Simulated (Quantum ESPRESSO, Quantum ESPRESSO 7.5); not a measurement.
## 1T-PtSe2, 1 layer against a metal electrode: a series in the charge of the slab

What law, if any, do the results for 1T-PtSe2, 1 layer against a metal electrode follow against the charge of the slab?

Main program and level: Quantum ESPRESSO 7.5; plane-wave DFT, PBE, GBRV ultrasoft pseudopotentials (geometry by pw.x at PBE-D3(BJ), GBRV ultrasoft).

**1. Set-up**

The cell holds 3 atoms: 2 Se and 1 Pt. Its edges and angles: a = 3.750 Å, b = 3.750 Å, c = 18.268 Å, α = 90.0°, β = 90.0°, γ = 120.0°. It derives from PtSe2. Vacuum lies along c.

As a file:

```cif
data_structure
_symmetry_space_group_name_H-M 'P 1'
_symmetry_Int_Tables_number 1
_cell_length_a 3.7500
_cell_length_b 3.7500
_cell_length_c 18.2677
_cell_angle_alpha 90.000
_cell_angle_beta 90.000
_cell_angle_gamma 120.000
_cell_volume 222.47
loop_
_atom_site_label
_atom_site_type_symbol
_atom_site_fract_x
_atom_site_fract_y
_atom_site_fract_z
_atom_site_occupancy
Se1 Se 0.66667 0.33333 0.43793 1
Pt2 Pt 0.00000 0.00000 0.50000 1
Se3 Se 0.33333 0.66667 0.56207 1
```

Set-up: The slab is relaxed neutral under PBE-D3(BJ), then held. ESM with bc3: vacuum below and a metal electrode about 6 Å above the top atoms. Fermi-Dirac smearing of 0.004 Ry and a dense mesh. Charges are set per cell from the starting area.

Members 2, 3, 4.5, 6, 7 and 8 took the same steps and show in the table alone.

**2. Relaxing cell and ions of the reference**

What the set-up leaves free in this member is relaxed.

Contents of ref.relax.in:

```
&control
  prefix = 'ref.relax'
  outdir = './out'
  pseudo_dir = './pseudo'
  nstep = 80
  forc_conv_thr = 0.0004
  calculation = 'vc-relax'
  etot_conv_thr = 1e-06
/
&system
  ibrav = 0
  nat = 3
  ntyp = 2
  ecutwfc = 50
  ecutrho = 250
  vdw_corr = 'grimme-d3'
  dftd3_version = 4
  occupations = 'smearing'
  smearing = 'fd'
  degauss = 0.004
/
&electrons
  conv_thr = 1e-09
  mixing_beta = 0.4
  electron_maxstep = 120
  mixing_mode = 'plain'
/
&ions
/
&cell
  cell_dofree = '2Dxy'
  press_conv_thr = 0.3
/
ATOMIC_SPECIES
  Se  78.9710  se_pbe_v1.uspp.F.UPF
  Pt  195.0840  pt_pbe_v1.4.uspp.F.UPF
CELL_PARAMETERS angstrom
  3.75000000000000 0.00000000000000 0.00000000000000
  -1.87500000000000 3.24759526419164 0.00000000000000
  0.00000000000000 0.00000000000000 18.26771779549397
ATOMIC_POSITIONS crystal
  Se  0.666666666700 0.333333333300 0.437931004275
  Pt  0.000000000000 0.000000000000 0.500000000000
  Se  0.333333333300 0.666666666700 0.562068995725
K_POINTS automatic
  12 12 1 0 0 0
```

Run with:

```console
> OMP_NUM_THREADS=1 mpirun -n 4 pw.x -nk 4 -in ref.relax.in > ref.relax.out
```

The program printed:

```text
Program PWSCF v.7.5 starts
[citation notice left out]

     Parallel version (MPI & OpenMP), running on       4 processor cores
     Number of MPI processes:                 4
     Threads/MPI process:                     1

     MPI processes distributed on     1 nodes
[...]
Current dimensions of program PWSCF are:
     Max number of different atomic species (ntypx) = 10
     Max number of k-points (npk) =  40000
     Max angular momentum in pseudopotentials (lmaxx) =  4
     Message from routine setup:
     using ibrav=0 with symmetry is DISCOURAGED, use correct ibrav instead

     K-points division:     npool     =       4
     Subspace diagonalization in iterative solution of the eigenvalue problem:
     a serial algorithm will be used

     G-vector sticks info
     --------------------
     sticks:   dense  smooth     PW     G-vecs:    dense   smooth      PW
     Sum         859     685    199               100091    71627   11419

     Using Slab Decomposition

     bravais-lattice index     =            0
     lattice parameter (alat)  =       7.0865  a.u.
     unit-cell volume          =    1501.3227 (a.u.)^3
     number of atoms/cell      =            3
     number of atomic types    =            2
     number of electrons       =        28.00
     number of Kohn-Sham states=           18
     kinetic-energy cutoff     =      50.0000  Ry
     charge density cutoff     =     250.0000  Ry
     scf convergence threshold =      1.0E-09
     mixing beta               =       0.4000
     number of iterations used =            8  plain     mixing
     energy convergence thresh.=      1.0E-06
     force convergence thresh. =      4.0E-04
     press convergence thresh. =      3.0E-01
     Exchange-correlation=  SLA  PW   PBX  PBC
                           (   1   4   3   4   0   0   0)
     nstep                     =           80

     celldm(1)=   7.086473  celldm(2)=   0.000000  celldm(3)=   0.000000
     celldm(4)=   0.000000  celldm(5)=   0.000000  celldm(6)=   0.000000

     crystal axes: (cart. coord. in units of alat)
               a(1) = (   1.000000   0.000000   0.000000 )
               a(2) = (  -0.500000   0.866025   0.000000 )
               a(3) = (   0.000000   0.000000   4.871391 )

     reciprocal axes: (cart. coord. in units 2 pi/alat)
               b(1) = (  1.000000  0.577350 -0.000000 )
               b(2) = (  0.000000  1.154701  0.000000 )
               b(3) = (  0.000000 -0.000000  0.205280 )

     PseudoPot. # 1 for Se read from file:
     ./pseudo/se_pbe_v1.uspp.F.UPF
     Pseudo is Ultrasoft + core correction, Zval =  6.0
     Generated by new atomic code, or converted to UPF format
     Using radial grid of  877 points,  6 beta functions with:
                l(1) =   0
                l(2) =   0
                l(3) =   1
                l(4) =   1
                l(5) =   2
                l(6) =   2
     Q(r) pseudized with  8 coefficients,  rinner =    1.300   1.300   1.300
                                                       1.300   1.300

     PseudoPot. # 2 for Pt read from file:
     ./pseudo/pt_pbe_v1.4.uspp.F.UPF
     Pseudo is Ultrasoft + core correction, Zval = 16.0
     Generated by new atomic code, or converted to UPF format
     Using radial grid of  985 points,  6 beta functions with:
                l(1) =   0
                l(2) =   0
                l(3) =   1
                l(4) =   1
                l(5) =   2
                l(6) =   2
     Q(r) pseudized with  8 coefficients,  rinner =    1.300   1.300   1.300
                                                       1.300   1.300

     atomic species   valence    mass     pseudopotential
     Se                6.00    78.97100     Se( 1.00)
     Pt               16.00   195.08400     Pt( 1.00)

     12 Sym. Ops., with inversion, found

   Cartesian axes

     site n.     atom                  positions (alat units)
         1        Se     tau(   1) = (   0.5000000   0.2886751   2.1333333  )
         2        Pt     tau(   2) = (   0.0000000   0.0000000   2.4356957  )
         3        Se     tau(   3) = (  -0.0000000   0.5773503   2.7380581  )

     --------------------------------------------
     DFT-D3 Dispersion Correction (3-body terms):
     --------------------------------------------
       Reference C6 values for interpolation:

         atom   Coordination number   C6
         Se         0.000           427.35
         Se         0.990           427.57
         Se         1.981           421.05
         Pt         0.000           782.29
         Pt         1.919           692.72
         Pt         6.667           673.75

       Values used:

         atom   Coordination number  R0_AB[au]  C6      C8
         Se         3.893            3.332    421.05  29958.36
         Pt         6.059            3.168    673.75  70061.90
         Se         3.893            3.332    421.05  29958.36

         Molecular C6 ( Ry / a.u.^6 ) =      4482.81

     number of k points=    19  Fermi-Dirac smearing, width (Ry)=  0.0040
                       cart. coord. in units 2pi/alat
        k(    1) = (   0.0000000   0.0000000   0.0000000), wk =   0.0138889
        k(    2) = (   0.0000000   0.0962250   0.0000000), wk =   0.0833333
        k(    3) = (   0.0000000   0.1924501   0.0000000), wk =   0.0833333
        k(    4) = (   0.0000000   0.2886751   0.0000000), wk =   0.0833333
        k(    5) = (   0.0000000   0.3849002   0.0000000), wk =   0.0833333
        k(    6) = (   0.0000000   0.4811252   0.0000000), wk =   0.0833333
        k(    7) = (   0.0000000  -0.5773503   0.0000000), wk =   0.0416667
        k(    8) = (   0.0833333   0.1443376   0.0000000), wk =   0.0833333
        k(    9) = (   0.0833333   0.2405626   0.0000000), wk =   0.1666667
        k(   10) = (   0.0833333   0.3367877   0.0000000), wk =   0.1666667
[...]
k(   19) = (   0.3333333   0.5773503   0.0000000), wk =   0.0277778

     Dense  grid:   100091 G-vectors     FFT dimensions: (  36,  36, 180)

     Smooth grid:    71627 G-vectors     FFT dimensions: (  32,  32, 160)

     Estimated max dynamical RAM per process >     165.03 MB

     Estimated total dynamical RAM >     586.80 MB

     Initial potential from superposition of free atoms

     starting charge      27.4998, renormalised to      28.0000

     negative rho (up, down):  1.831E-01 0.000E+00
     Starting wfcs are   20 randomized atomic wfcs

     total cpu time spent up to now is        3.1 secs

     per-process dynamical memory:    84.9 Mb

     Self-consistent Calculation

[...]
Energy error            =      1.3E-02 Ry
     Gradient error          =      5.3E-02 Ry/Bohr
     Cell gradient error     =      1.3E+01 kbar

     number of scf cycles    =   2
     number of bfgs steps    =   1

     enthalpy           old  =    -298.0269779753 Ry
     enthalpy           new  =    -298.0401492590 Ry

     CASE: enthalpy          _new < enthalpy          _old

     new trust radius        =       0.0902213200 bohr
     new conv_thr            =       0.0000000010 Ry

     new unit-cell volume =   1528.14588 a.u.^3 (   226.44786 Ang^3 )
     density =      2.58873 g/cm^3

CELL_PARAMETERS (angstrom)
   3.783351084  -0.000000000   0.000000000
  -1.891675542   3.276478150   0.000000000
   0.000000000   0.000000000  18.267717795

ATOMIC_POSITIONS (crystal)
Se               0.6666666667        0.3333333333        0.4329415548
Pt              -0.0000000000        0.0000000000        0.5000000000
Se               0.3333333333        0.6666666667        0.5670584452

[...]
NEW-OLD atomic charge density approx. for the potential
     New effective cutoffs (rho, wfc):  249.28   49.92

     negative rho (up, down):  1.715E-01 0.000E+00

     total cpu time spent up to now is       35.3 secs

     per-process dynamical memory:    89.9 Mb

     Self-consistent Calculation

     iteration #  1     ecut=    50.00 Ry     beta= 0.40
     Davidson diagonalization with overlap
     ethr =  1.00E-06,  avg # of iterations = 10.3

     negative rho (up, down):  1.715E-01 0.000E+00

     total cpu time spent up to now is       38.0 secs

     total energy              =    -298.04757435 Ry
     estimated scf accuracy    <       0.00034170 Ry

[...]
iteration #  8     ecut=    50.00 Ry     beta= 0.40
[...]
negative rho (up, down):  1.715E-01 0.000E+00

[...]
End of self-consistent calculation

[...]
the Fermi energy is    -0.7120 ev

!    total energy              =    -298.04762686 Ry
     estimated scf accuracy    <          1.7E-10 Ry
     smearing contrib. (-TS)   =      -0.00000014 Ry
     internal energy E=F+TS    =    -298.04762671 Ry

     The total energy is F=E-TS. E is the sum of the following terms:
     one-electron contribution =    -920.23082434 Ry
     hartree contribution      =     463.60238262 Ry
     xc contribution           =    -116.27452579 Ry
     ewald contribution        =     274.91909624 Ry
     DFT-D3 Dispersion         =      -0.06375544 Ry

     convergence has been achieved in   8 iterations

     negative rho (up, down):  1.715E-01 0.000E+00

     Forces acting on atoms (cartesian axes, Ry/au):

     atom    1 type  1   force =     0.00000000    0.00000000   -0.02502986
     atom    2 type  2   force =    -0.00000000    0.00000000    0.00000000
     atom    3 type  1   force =     0.00000000    0.00000000    0.02502986

     Total force =     0.035398     Total SCF correction =     0.000023

     Computing stress (Cartesian axis) and pressure

     negative rho (up, down):  1.715E-01 0.000E+00
          total   stress  (Ry/bohr**3)                   (kbar)     P=        3.40
  -0.00000268  -0.00000000   0.00000000           -0.39       -0.00        0.00
  -0.00000000  -0.00000268   0.00000000           -0.00       -0.39        0.00
   0.00000000   0.00000000   0.00007467            0.00        0.00       10.98

     Energy error            =      7.5E-03 Ry
     Gradient error          =      2.5E-02 Ry/Bohr
     Cell gradient error     =      3.9E-01 kbar

     number of scf cycles    =   3
     number of bfgs steps    =   2

     enthalpy           old  =    -298.0401492590 Ry
     enthalpy           new  =    -298.0476268592 Ry

     CASE: enthalpy          _new < enthalpy          _old

     new trust radius        =       0.0745125678 bohr
     new conv_thr            =       0.0000000006 Ry

     new unit-cell volume =   1532.03497 a.u.^3 (   227.02416 Ang^3 )
     density =      2.58216 g/cm^3

CELL_PARAMETERS (angstrom)
   3.788162283  -0.000000000   0.000000000
  -1.894081141   3.280644770   0.000000000
   0.000000000   0.000000000  18.267717795

ATOMIC_POSITIONS (crystal)
Se               0.6666666667        0.3333333333        0.4307830831
Pt              -0.0000000000        0.0000000000        0.5000000000
Se               0.3333333333        0.6666666667        0.5692169169

[...]
NEW-OLD atomic charge density approx. for the potential
     New effective cutoffs (rho, wfc):  249.19   49.92

     negative rho (up, down):  1.716E-01 0.000E+00

     total cpu time spent up to now is       50.8 secs

     per-process dynamical memory:    89.9 Mb

[...]
!    total energy              =    -298.04979043 Ry
[...]
Total force =     0.008226     Total SCF correction =     0.000022
[...]
number of bfgs steps    =   3
[...]
new trust radius        =       0.0224686570 bohr
[...]
!    total energy              =    -298.05020621 Ry
[...]
Total force =     0.002520     Total SCF correction =     0.000003
[...]
number of bfgs steps    =   4
[...]
new trust radius        =       0.0247155227 bohr
[...]
!    total energy              =    -298.05077526 Ry
[...]
Total force =     0.001900     Total SCF correction =     0.000001
[...]
number of bfgs steps    =   5
[...]
new trust radius        =       0.0370732840 bohr
[...]
!    total energy              =    -298.05147367 Ry
[...]
Total force =     0.004954     Total SCF correction =     0.000000
[...]
number of bfgs steps    =   6
[...]
new trust radius        =       0.0556099261 bohr
[...]
!    total energy              =    -298.05214008 Ry
[...]
Total force =     0.005716     Total SCF correction =     0.000018
[...]
number of bfgs steps    =   7
[...]
new trust radius        =       0.0438919859 bohr
[...]
!    total energy              =    -298.05235741 Ry
[...]
Total force =     0.002947     Total SCF correction =     0.000003
[...]
number of bfgs steps    =   8
[...]
new trust radius        =       0.0045196878 bohr
[...]
!    total energy              =    -298.05237258 Ry
[...]
Total force =     0.001116     Total SCF correction =     0.000009
[...]
number of bfgs steps    =   9
[...]
new trust radius        =       0.0040764013 bohr
[...]
!    total energy              =    -298.05237547 Ry
[...]
Total force =     0.000010     Total SCF correction =     0.000004
[...]
number of bfgs steps    =  10
[...]
new trust radius        =       0.0002764796 bohr
[...]
Self-consistent Calculation

     iteration #  1     ecut=    50.00 Ry     beta= 0.40
     Davidson diagonalization with overlap
     ethr =  1.00E-06,  avg # of iterations =  2.0

     Threshold (ethr) on eigenvalues was too large:
     Diagonalizing with lowered threshold

     Davidson diagonalization with overlap
     ethr =  2.40E-11,  avg # of iterations =  5.3

     negative rho (up, down):  1.727E-01 0.000E+00

     total cpu time spent up to now is      175.8 secs

     total energy              =    -298.05237548 Ry
     estimated scf accuracy    <          1.4E-09 Ry

     iteration #  2     ecut=    50.00 Ry     beta= 0.40
[...]
[key lines of the parts left out:]
the Fermi energy is    -0.5259 ev
convergence has been achieved in   7 iterations
```

The job ended after 3.5 min (4 MPI ranks of AMD EPYC 7B13 (Zen 3), shared host; peak memory 0.8 GiB; 14 min of CPU time).

Relaxation path:

```tsv
step	energy less that of the first step (eV)	largest force (eV/Å)	volume (Å³)
1	0.0000	2.1088	222.47
2	-0.1792	1.3554	224.70
3	-0.2809	0.6435	226.45
4	-0.3104	0.1496	227.02
5	-0.3160	0.0458	226.43
6	-0.3238	0.0345	225.13
7	-0.3333	0.0901	222.99
8	-0.3423	0.1039	219.80
9	-0.3453	0.0536	217.31
10	-0.3455	0.0203	217.21
11	-0.3456	0.0002	217.30
12	-0.3456	0.0000	217.32
13	-0.3452	0.0001	217.32
```

```tsv
cell as run	before	after	change
a (Å)	3.750	3.706	-1.2 %
b (Å)	3.750	3.706	-1.2 %
```

The atoms that moved most (Å, along periodic axes as changes of fractional coordinates times the final cell, across vacuum about the mean position):

```tsv
atom	dx	dy	dz	length
Se1	0.000	0.000	-0.189	0.189
Se3	0.000	0.000	0.189	0.189
```

The relaxed structure:

```xyz
3
Lattice="3.7063 0.0000 0.0000 -1.8532 3.2098 0.0000 0.0000 0.0000 18.2677" Properties=species:S:1:pos:R:3
Se    1.8532    1.0699    7.8110
Pt    0.0000    0.0000    9.1339
Se    0.0000    2.1398   10.4568
```

 The last row is no step: it is a fresh SCF in the final cell with a new plane-wave basis, +0 meV from the row before.

This step gave:

```
free energy  : -4055.2088 eV
Fermi energy : -0.5263 eV
```

(Continued in part 2 of 3.)

[Logs are printed without paths, hosts, clocks, repeated set-up lines and the standing remarks that a program may print on its own settings, such as how far it seeks lower states.]

[Hosts, paths, dates, database ids (printed as entryN), source tags and the programs' standing remarks are cut or masked in the printed files.]

[Maps of the electrostatic potential energy from the unnamed code leave out the sawtooth potential of an applied field or a dipole correction, so their vacuum need not be flat; planar profiles and work functions include it.]
